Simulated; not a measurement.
# Screening in H2CClF (P2_1)

Aim: the electronic dielectric constant of H2CClF (P2_1) by perturbation theory, a sum over states and the RPA step of G0W0.

Method: linear response on PBE, plane waves, PAW.

### Step 1. The starting structure

It takes space group P2_1 (No. 4, monoclinic). The conventional cell has a = 5.021 Å, b = 4.148 Å, c = 6.768 Å, α = 90.00°, β = 108.21°, γ = 90.00°. Nearest to H lie 1 C at 1.09 Å. H has 1 C at 1.09 Å nearest. C has 2 H at 1.09 Å and 1 F at 1.38 Å and 1 Cl at 1.79 Å nearest. Nearest to Cl lie 1 C at 1.79 Å. Nearest to F lie 1 C at 1.38 Å. Farther neighbours and most contacts between anions are not listed.

Structure file:

```cif
data_structure
_symmetry_space_group_name_H-M 'P 1'
_symmetry_Int_Tables_number 1
_cell_length_a 5.0206
_cell_length_b 4.1477
_cell_length_c 6.7676
_cell_angle_alpha 90.000
_cell_angle_beta 108.205
_cell_angle_gamma 90.000
_cell_volume 133.87
loop_
_atom_site_label
_atom_site_type_symbol
_atom_site_fract_x
_atom_site_fract_y
_atom_site_fract_z
_atom_site_occupancy
H1 H 0.28539 0.39143 0.15535 1
H2 H 0.71461 0.89143 0.84465 1
H3 H 0.57087 0.10793 0.27087 1
H4 H 0.42913 0.60793 0.72913 1
C5 C 0.34614 0.14076 0.19427 1
C6 C 0.65386 0.64076 0.80573 1
Cl7 Cl 0.16652 0.00252 0.36834 1
Cl8 Cl 0.83348 0.50252 0.63166 1
F9 F 0.26455 0.95786 0.01500 1
F10 F 0.73545 0.45786 0.98500 1
```

Geometry: measured cell, ions relaxed with PBE. The runs that relaxed it are not among those shown. The default PAW set here is soft_2. Its files were made with PBE.

### Step 2. Response to a homogeneous field

The response to a uniform field gives ε∞, a yardstick for the screening that GW builds on its mesh.

This step: dielectric response by perturbation theory, PBE, plane waves, PAW.

Input file input.yaml:

```yaml
crystal:
  lattice:
    - [5.0206, 0.0, 0.0]
    - [0.0, 4.1477, 0.0]
    - [-2.1143188253, 0.0, 6.4288463713]
  atoms:
    - { symbol: H, position: [0.2853907074, 0.3914333251, 0.1553547444] }
    - { symbol: H, position: [0.7146092926, 0.8914333251, 0.8446452556] }
    - { symbol: H, position: [0.5708661695, 0.1079278767, 0.2708692269] }
    - { symbol: H, position: [0.4291338305, 0.6079278767, 0.7291307731] }
    - { symbol: C, position: [0.3461441783, 0.1407585261, 0.1942650717] }
    - { symbol: C, position: [0.6538558217, 0.6407585261, 0.8057349283] }
    - { symbol: Cl, position: [0.1665216804, 0.0025228448, 0.3683413112] }
    - { symbol: Cl, position: [0.8334783196, 0.5025228448, 0.6316586888] }
    - { symbol: F, position: [0.2645503672, 0.9578574273, 0.0149998989] }
    - { symbol: F, position: [0.7354496328, 0.4578574273, 0.9850001011] }
kpoints:
  mp_grid: { grid: [4, 6, 4] }
hamiltonian:
  xc: pbe
scf:
  occupations: { method: fixed }
dielectric: {}
```

Launch:

```
$ dft run input.yaml --threads 3 --pin off --max-ram 92160MiB --backend cuda --events-out ev --progress --plain --runs-dir out --devices 1 --max-vram 13GiB  # rebuilt from the run's record
```

Numbers of over 12 decimals in the logs are rounded to 6 here.

Log:

```text
GPUs: using 1 of 1 available (devices: 1).
Engine: dft, x86_64-unknown-linux-gnu
Pseudopotentials: kind: paw
Pseudopotential: H, paw, valence charge 1, recommended cutoff 420 eV (normal), H.paw
Pseudopotential: C, paw, valence charge 4, recommended cutoff 420 eV (normal), C.paw
Pseudopotential: Cl, paw, valence charge 7, recommended cutoff 420 eV (normal), Cl.paw
Pseudopotential: F, paw, valence charge 7, recommended cutoff 420 eV (normal), F.paw
Functional definition: PBE
  parameter kappa = 0.804
  parameter beta = 0.066725
  exchange = pbe_x(kappa = kappa, mu = beta*pi^2/3)
  correlation = pbe_c(beta = beta)
device memory: the entry about to start is reckoned to put 2.6 GiB on a device that reports 50.3 GiB free (of which the cap on the GPU budget leaves the run 13.0 GiB)
GPU FFT provider: cuFFT
GPU libraries: cuBLAS 13.8.2, cuFFT 12.4.0, cuSOLVER 12.3.4
Crystal: 10 atoms, lattice volume = 133.874 Å³
Basis set: ecut = 420 eV, 2603 PW (Γ), exchange–correlation on 72×60×96 points (8 copies of the dense FFT grid, shifted against one another)
Bands: 30, of which v1, the nominal top of the filled ones, is band 20 counted from 1 (19 counted from 0)
Symmetry: 2 space group operations
k-points: 52 of 96 (irreducible under 1 space group operation, time reversal used)
Non-local potential: H, projectors of the file, l = 0: 2, l = 1: 1
Non-local potential: C, projectors of the file, l = 0: 2, l = 1: 2, l = 2: 1
Non-local potential: Cl, projectors of the file, l = 0: 2, l = 1: 2, l = 2: 2
Non-local potential: F, projectors of the file, l = 0: 2, l = 1: 2, l = 2: 1
PAW form: soft (Blöchl's): semilocal exchange-correlation on the pseudo side does not see the compensation charge
PAW one-centre angular grid: H, 110 points (default); XC on 64 Gauss nodes
PAW one-centre angular grid: C, 110 points (default); XC on 64 Gauss nodes
PAW one-centre angular grid: Cl, 110 points (default); XC on 64 Gauss nodes
PAW one-centre angular grid: F, 110 points (default); XC on 64 Gauss nodes
Initial density: superposition of atomic densities (neutral atoms: chi_scale 0, normalization atom), corrected by the library's trained network
Initial wavefunctions: pseudopotential atomic-orbital guess
GPU buffer pool allocated for 51840 grid points (all kernels)
GPU transforms: local potential and band sums: pruned to the plane-wave sphere, on 36×27×45
Functional: x = pbe(κ = 0.804, μ = 0.219515), c = pbe(β = 0.066725)
SCF iter   1: F=—  HF=-4341.606416 eV  |F-HF|=—  |Δ(HF+E_count)|=         —  Δρ=1.53e-3  dr2=8.48e-4  ethr=1.77e-3  ⟨swp⟩=5.1  Hψ=6180  notcnv=0  defer=416
preconditioner: auto → Resta (q_TF=auto, 2.231 Å⁻¹)  ε∞=2.9  [insulator: Δε(μ)=5.996 eV  Ē_g=14.005 eV  n_scr=26 (ndim 8)  ℏωp=19.3 eV  f_vac=0.108  ε∞_Penn≈2.9]
SCF iter   2: F=—  HF=-4341.607800 eV  |F-HF|=—  |Δ(HF+E_count)|=   1.38e-3  Δρ=8.10e-4  dr2=2.59e-4  ethr=2.12e-6  ⟨swp⟩=2.8  Hψ=3366  notcnv=0  defer=416
SCF iter   3: F=—  HF=-4341.608484 eV  |F-HF|=—  |Δ(HF+E_count)|=   6.84e-4  Δρ=2.96e-4  dr2=6.94e-5  ethr=6.47e-7  ⟨swp⟩=2.0  Hψ=2236  notcnv=0  defer=416
SCF iter   4: F=—  HF=-4341.608549 eV  |F-HF|=—  |Δ(HF+E_count)|=   6.48e-5  Δρ=6.39e-5  dr2=5.98e-6  ethr=1.73e-7  ⟨swp⟩=3.0  Hψ=2689  notcnv=0  defer=411
SCF iter   5: F=—  HF=-4341.608624 eV  |F-HF|=—  |Δ(HF+E_count)|=   7.50e-5  Δρ=3.62e-5  dr2=1.02e-6  ethr=1.50e-8  ⟨swp⟩=2.3  Hψ=2050  notcnv=0  defer=262
SCF iter   6: F=—  HF=-4341.608624 eV  |F-HF|=—  |Δ(HF+E_count)|=   3.20e-7  Δρ=1.25e-5  dr2=1.37e-7  ethr=2.55e-9  ⟨swp⟩=2.9  Hψ=2789  notcnv=0  defer=262
SCF iter   7: F=—  HF=-4341.608624 eV  |F-HF|=—  |Δ(HF+E_count)|=   1.38e-7  Δρ=1.87e-6  dr2=4.67e-9  ethr=3.42e-10  ⟨swp⟩=2.0  Hψ=2031  notcnv=0  defer=262
SCF iter   8: F=—  HF=-4341.608624 eV  |F-HF|=—  |Δ(HF+E_count)|=  6.85e-10  Δρ=7.31e-7  dr2=7.46e-10  ethr=1.17e-11  ⟨swp⟩=3.0  Hψ=2234  notcnv=0  defer=262
SCF iter   9: F=-4341.608624 eV  HF=-4341.608624 eV  |F-HF|=1.55e-11  |Δ(HF+E_count)|=  7.00e-11  Δρ=1.81e-7  dr2=3.98e-11  ethr=1.00e-12  ⟨swp⟩=7.8  Hψ=7842  notcnv=0
SCF 1 converged in 9 iterations: F = -4341.608624 eV  dr2 = 3.98e-11
  greatest PAW one-centre occupation: 0.932 electrons in one spin orbital (limit 2), on the F atom at site 9 (counted from 0), in its partial waves of l = 0
the response reads at least the filled bands of the reference SCF and the lowest empty band at each k-point, and that SCF's band table does not vouch for those bands. The notice of the band table in this run's record says why
device memory: the entry about to start is reckoned to put 0.4 GiB on a device that reports 46.8 GiB free (of which the cap on the GPU budget leaves the run 12.9 GiB)
NSCF: frozen V_eff on 1 k-points
device memory: the entry about to start is reckoned to put 0.4 GiB on a device that reports 46.6 GiB free (of which the cap on the GPU budget leaves the run 12.9 GiB)
NSCF: frozen V_eff on 1 k-points
device memory: the entry about to start is reckoned to put 0.1 GiB (of the 0.2 GiB reckoned in all, the device holds 0.1 GiB already) on a device that reports 46.7 GiB free (of which the cap on the GPU budget leaves the run 12.9 GiB)
device memory: the entry about to start is reckoned to put 1.7 GiB (of the 1.8 GiB reckoned in all, the device holds 0.1 GiB already) on a device that reports 46.7 GiB free (of which the cap on the GPU budget leaves the run 12.9 GiB)
DFPT response loops at Γ: preconditioner auto → none (the input reference at scf.mixing.eps_inf says where Resta's filter doesn't serve); β = 0.50; Broyden in place of MSR1
── the response to a field inside a basis, on 4×6×4 k-points: an SCF that follows is theirs, and a resumed run solves both again ──
device memory: the entry about to start is reckoned to put 0.3 GiB on a device that reports 46.1 GiB free (of which the cap on the GPU budget leaves the run 12.9 GiB)
GPU FFT provider: cuFFT
GPU libraries: cuBLAS 13.8.2, cuFFT 12.4.0, cuSOLVER 12.3.4
Bands: 21, of which v1, the nominal top of the filled ones, is band 20 counted from 1 (19 counted from 0)
k-points: 24 of 96 (time reversal used)
Initial density: handed on by an earlier stage of this run
Initial wavefunctions: pseudopotential atomic-orbital guess (no wavefunctions were taken with the density)
GPU buffer pool allocated for 51840 grid points (all kernels)
GPU transforms: band sums: pruned to the plane-wave sphere, on 36×27×45
Eigensolver: Dense (24 Hₖ)
SCF iter   1: F=—  HF=-4341.597780 eV  |F-HF|=—  |Δ(HF+E_count)|=         —  Δρ=3.39e-4  dr2=3.15e-5  ethr=1.00e-1
preconditioner: auto → Resta (q_TF=auto, 2.231 Å⁻¹)  ε∞=3.9  [insulator: Δε(μ)=6.100 eV  Ē_g=11.360 eV  n_scr=26 (ndim 8)  ℏωp=19.3 eV  f_vac=0.107  ε∞_Penn≈3.9]
SCF iter   2: F=—  HF=-4341.597793 eV  |F-HF|=—  |Δ(HF+E_count)|=   1.22e-5  Δρ=1.51e-4  dr2=8.15e-6  ethr=7.88e-8
SCF iter   3: F=—  HF=-4341.597799 eV  |F-HF|=—  |Δ(HF+E_count)|=   6.08e-6  Δρ=5.80e-5  dr2=1.09e-6  ethr=2.04e-8
SCF iter   4: F=-4341.597799 eV  HF=-4341.597799 eV  |F-HF|=1.05e-8  |Δ(HF+E_count)|=   5.14e-7  Δρ=5.39e-6  dr2=3.06e-8  ethr=2.71e-9
SCF 1 converged in 4 iterations: F = -4341.597799 eV  dr2 = 3.06e-8
device memory: the entry about to start is reckoned to put 0.1 GiB on a device that reports 46.1 GiB free (of which the cap on the GPU budget leaves the run 12.9 GiB)
device memory: the entry about to start is reckoned to put 1.9 GiB on a device that reports 46.0 GiB free (of which the cap on the GPU budget leaves the run 12.8 GiB)
DFPT response loops at Γ: mixed as the last ones told, above
SCF converged after 9 iterations
Free energy (F): -4341.608624 eV
Harris-Foulkes:  -4341.608624 eV  (|F-HF|=1.55e-11)
Internal energy: -4341.608624 eV  (E = F + TS)
E sigma→0 (E₀):  -4341.608624 eV
Fermi energy:    -0.638722 eV
--- Per-component energies (eV) ---
  E_band       = -302.459071
  E_kinetic    = 966.187501
  E_local      = -2749.917461  (includes V_loc(G=0)·N_el)
  E_nonlocal   = 264.471655
  E_hartree    = 983.654903
  E_xc         = -502.592577
  E_vxc        = -609.484649  (∫ρ·V_xc dr)
  E_paw        = -1919.564870  (= ΣΔE_a)
  E_vpaw       = -141.024584  (= ΣTr[D̂ρ^β])
  E_aug_tail   = -0.001295  (compensation charges beyond the density's cutoff)
  E_ewald      = -1383.846480
  E_smearing   = -0.000000  (= −TS)
  E_closure    = 0.000000  (closes the sum)
  Σ components = -4341.608624   (vs F -4341.608624, Δ=0.00e0)
--- Band table (eV; the first three rows and the last of 52) ---
  k-point 0: bands = [... 16 lower, -1.4015, -1.3764, -1.3552, -0.8885, 5.7133, 5.9528, 6.4523, 7.5892, ... 6 higher]
  k-point 1: bands = [... 16 lower, -1.5069, -1.3150, -1.2744, -0.9040, 5.7294, 5.9026, 6.5344, 7.3298, ... 6 higher]
  k-point 2: bands = [... 16 lower, -1.5417, -1.2640, -1.2484, -0.9206, 5.7842, 5.8114, 6.7083, 7.0239, ... 6 higher]
  k-point 51: bands = [... 16 lower, -1.4114, -1.4114, -0.6445, -0.6445, 5.8940, 5.8940, 7.1943, 7.1943, ... 6 higher]
--- Dielectric response (ions clamped): 3 representative field directions + reference, inside a basis on a mesh of 96 k-points (Σ response iterations 18) ---
  ε∞ (high-frequency dielectric tensor):
        2.293374     0.000000    -0.182591
        0.000000     2.138962    -0.000000
       -0.182591    -0.000000     2.293018
  Born effective charges Z* (e; rows j = field, columns β = displacement):
    site 0:
         0.03314   -0.02994    0.05281
        -0.03618    0.06566    0.06498
         0.08197   -0.00130    0.02367
    site 1:
         0.03314    0.02994    0.05281
         0.03618    0.06566   -0.06498
         0.08197    0.00130    0.02367
    site 2:
         0.03741   -0.00837    0.07428
        -0.03541    0.08107    0.01317
        -0.00029    0.04391    0.03289
    site 3:
         0.03741    0.00837    0.07428
         0.03541    0.08107   -0.01317
        -0.00029   -0.04391    0.03289
    site 4:
         0.82025    0.09951   -0.64209
         0.18184    0.64328    0.18099
        -0.46597    0.29958    1.67217
    site 5:
         0.82025   -0.09951   -0.64209
        -0.18184    0.64328   -0.18099
        -0.46597   -0.29958    1.67217
    site 6:
        -0.52724   -0.11205    0.24224
        -0.04096   -0.22582    0.02039
         0.34395    0.13803   -0.51232
    site 7:
        -0.52724    0.11205    0.24224
         0.04096   -0.22582   -0.02039
         0.34395   -0.13803   -0.51232
    site 8:
        -0.36357    0.12200    0.27277
        -0.02288   -0.56418   -0.31482
         0.04034   -0.53082   -1.21641
    site 9:
        -0.36357   -0.12200    0.27277
         0.02288   -0.56418    0.31482
         0.04034    0.53082   -1.21641
  Z* charge neutrality: 2.154e-3 e pre-enforcement
  solved inside a basis spanned on kpoints, on 4×6×4 k-points, its susceptibility summed on 6×8×6: ε∞ is read to err by 4.7e-3, Z* by 8.0e-3 e (field_mesh: kpoints solves on kpoints); Z* is corrected for what the basis lacks
```

The job ended after 21 s (1 × NVIDIA H100 80GB HBM3 (shared by 6 runs) with 3 threads of AMD EPYC 7R13 (Zen 3), shared host; peak memory 1.8 GiB; 44 s of CPU time).

This step gave:

```yaml
stated_error_of_eps_infinity: 0.0047
```

One over ε∞ averages 0.45, above the quarter of exact exchange in PBE0, which should therefore fall short.

High-frequency dielectric tensor:

```
 2.29  0.00 -0.18
 0.00  2.14  0.00
-0.18  0.00  2.29
```

Born effective charge (e), principal values of the symmetric part by kind of site:

| atom | atoms with these values | low | middle | high | mean |
| --- | --- | --- | --- | --- | --- |
| H1 | 2 | -0.06 | 0.08 | 0.10 | 0.04 |
| H3 | 2 | -0.02 | 0.07 | 0.09 | 0.05 |
| C5 | 2 | 0.35 | 0.82 | 1.96 | 1.05 |
| Cl7 | 2 | -0.83 | -0.23 | -0.21 | -0.42 |
| F9 | 2 | -1.45 | -0.37 | -0.32 | -0.71 |

In full for H1:

```
 0.03 -0.03  0.05
-0.04  0.07  0.06
 0.08  0.00  0.02
```

### Step 3. Independent-particle spectrum

The independent-particle spectrum shows where the oscillator strength lies, before excitons and local fields.

This step: independent-particle optics on PBE, plane waves, PAW.

input.yaml: that of step 2 with these lines changed.

```diff
@@ -17,3 +17,3 @@
 kpoints:
-  mp_grid: { grid: [4, 6, 4] }
+  mp_grid: { grid: [6, 6, 4] }
 hamiltonian:
@@ -22,2 +22,4 @@
   occupations: { method: fixed }
-dielectric: {}
+  n_extra_bands: 91
+output:
+  optics: { e_range: [0, 25], de: 0.1, sigma: 0.2 }
```

Log:

```text
[...]
GPUs: using 1 of 1 available (devices: 1).
[...]
GPU FFT provider: cuFFT
GPU libraries: cuBLAS 13.8.2, cuFFT 12.4.0, cuSOLVER 12.3.4
Crystal: 10 atoms, lattice volume = 133.874 Å³
Basis set: ecut = 420 eV, 2603 PW (Γ)
Bands: 111, of which v1, the nominal top of the filled ones, is band 20 counted from 1 (19 counted from 0)
Symmetry: 2 space group operations
[...]
k-points: 56 of 144 (time reversal used)
[...]
GPU buffer pool allocated for 51840 grid points (all kernels)
[...]
SCF iter   1: F=—  HF=-4341.606709 eV  |F-HF|=—  |Δ(HF+E_count)|=         —  Δρ=1.52e-3  dr2=8.37e-4  ethr=1.77e-3  ⟨swp⟩=5.0  Hψ=22113  notcnv=0  defer=4974
[...]
SCF iter  10: F=-4341.608809 eV  HF=-4341.608809 eV  |F-HF|=9.09e-13  |Δ(HF+E_count)|=  7.28e-12  Δρ=1.74e-8  dr2=3.37e-13  ethr=1.00e-12  ⟨swp⟩=12.7  Hψ=48631  notcnv=0
SCF 1 converged in 10 iterations: F = -4341.608809 eV  dr2 = 3.37e-13
[...]
Optics k sum: 0 of 56 k-points
Optics k sum: 3 of 56 k-points
[...]
Optics k sum: 56 of 56 k-points
[...]
SCF converged after 10 iterations
Free energy (F): -4341.608809 eV
[...]
Internal energy: -4341.608809 eV  (E = F + TS)
E sigma→0 (E₀):  -4341.608809 eV
Fermi energy:    -0.638720 eV
[...]
--- Band table (eV; the first three rows and the last of 56) ---
  k-point 0: bands = [... 16 lower, -1.4015, -1.3764, -1.3552, -0.8885, 5.7133, 5.9528, 6.4522, 7.5892, ... 87 higher]
  k-point 1: bands = [... 16 lower, -1.5069, -1.3150, -1.2744, -0.9040, 5.7294, 5.9026, 6.5343, 7.3298, ... 87 higher]
  k-point 2: bands = [... 16 lower, -1.5417, -1.2640, -1.2484, -0.9206, 5.7842, 5.8114, 6.7083, 7.0239, ... 87 higher]
  k-point 55: bands = [... 16 lower, -1.4114, -1.4114, -0.6445, -0.6445, 5.8940, 5.8940, 7.1943, 7.1943, ... 87 higher]
```

It took 23 s on 1 × NVIDIA H100 80GB HBM3 (shared by 6 runs) with 3 threads; peak memory 2.4 GiB; 51 s of CPU time.

This step gave:

```
ε∞ without local fields (xx, yy, zz)                                   : 2.612, 2.377, 2.655
electrons in the f-sum (xx, yy, zz)                                    : 29.10, 29.25, 29.65
bands in the explicit sum (the static value is completed to all bands) : 111
```

The sum gives ε∞ = 2.61, 2.38 and 2.65 without local fields.

(Part 1 of 2 ends here.)

[Paths, hosts, dates, memory and timing lines, banners, echoed tables and standing remarks are left out of the program output.]

[Logs are printed without paths, hosts, clocks, repeated set-up lines and the standing remarks that a program may print on its own settings, such as how far it seeks lower states.]

[Runs of the session that timed out or met a known fault of the program may be left out.]

[Cells called generated may have been cut or substituted from an entry of the Crystallography Open Database or the Materials Project.]

[Hosts, paths, dates, database ids (printed as entryN), source tags and the programs' standing remarks are cut or masked in the printed files.]
